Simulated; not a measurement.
## Mo2CS2 MXene under TiGe2N4, AA': dipole of the cell against applied field, fitted and tested on a withheld row

System: Mo2CS2 MXene under TiGe2N4, AA', 2 S, 2 Mo, 1 C, 4 N, 2 Ge and 1 Ti in the cell. Cell as run: a = 3.060, b = 3.060, c = 34.011 Å, angles 90.0, 90.0, 120.0°, 12 atoms. From the study “Stack of Mo2CS2 MXene under TiGe2N4, upper layer turned by 180° in a perpendicular field”.

Method: plane-wave DFT, PBE-D3(BJ), built-in PAW; response to a field along the normal, atoms held. The program's warnings: xc potential rough in thin density. There is no gap over 0.03 eV, with or without the field. The main runs have no spin polarisation; a magnetic state could lie lower and would change these results. The field series itself is without spin-orbit coupling. The outer anions sit over the metal atoms, one of several polytypes of such layers and not the lowest for every compound.

Computed values, one withheld:

```tsv
applied field (V/Å)	dipole of the cell (e·Å)
-0.2	-0.1789
-0.1	-0.1004
0	-0.0220
0.1	0.0564
0.2	?
0.35	0.2524
```

Choose a law, fit it, and give the withheld dipole of the cell (applied field = 0.2 V/Å).

**Law.** In a weak field the induced dipole is proportional to the field, so the points should lie on a straight line whose intercept is the permanent dipole. In symbols, p = c0 + c1 F, with dipole of the cell in e·Å.

**Fit.** Least squares on 5 rows: the means are 0.03 for F and 0.0015 for the value; the sums about the means are Sxx = 0.178 and Sxy = 0.139575. So c1 = Sxy/Sxx = 0.784129 and c0 = 0.0015 − c1 × 0.03 = -0.022024.

```tsv
applied field (V/Å)	computed	fit	computed − fit
-0.2	-0.1789	-0.17885	-0.00005
-0.1	-0.1004	-0.10044	0.00004
0	-0.0220	-0.02202	0.00002
0.1	0.0564	0.05639	0.00001
0.35	0.2524	0.25242	-0.00002
```

The slope, 0.784 e Å²/V, is the response of the cell; times 14.40 eV Å it is a polarisability volume α of 11.3 Å³. Over the cell's area of 8.107 Å², 4πα/A = 17.5 Å, which in a slab model is d (1 − 1/ε).

**Prediction.** At applied field = 0.2 V/Å the law predicts 0.13480 e·Å. The computed value is 0.1349 e·Å, 0.00010 above the prediction (0.1 % of it). The row lies between fitted rows, so this is an interpolation. The miss is 3.1 times the rms residual of the fit, 0.00003.

Wall times in the study that this comes from, which may hold more runs than are used here (PBE-D3(BJ), TiGe2Mo2CS2N4, 12 atoms, k-mesh 18×18×1, cutoff 420 eV), all on 4 threads of Intel Xeon Platinum 8375C at 2.90GHz (Ice Lake), shared host:

| run | runs | wall time |
| --- | --- | --- |
| SCF, bands and DOS | 2 | 65 s each |
| SCF and bands | 4 | 34 to 48 s each |

[Logs are printed without paths, hosts, clocks, repeated set-up lines and the standing remarks that a program may print on its own settings, such as how far it seeks lower states.]

[Hosts, paths, dates, database ids (printed as entryN), source tags and the programs' standing remarks are cut or masked in the printed files.]

[Maps of the electrostatic potential energy from the program leave out the sawtooth potential of an applied field or a dipole correction, so their vacuum need not be flat; planar profiles and work functions include it.]
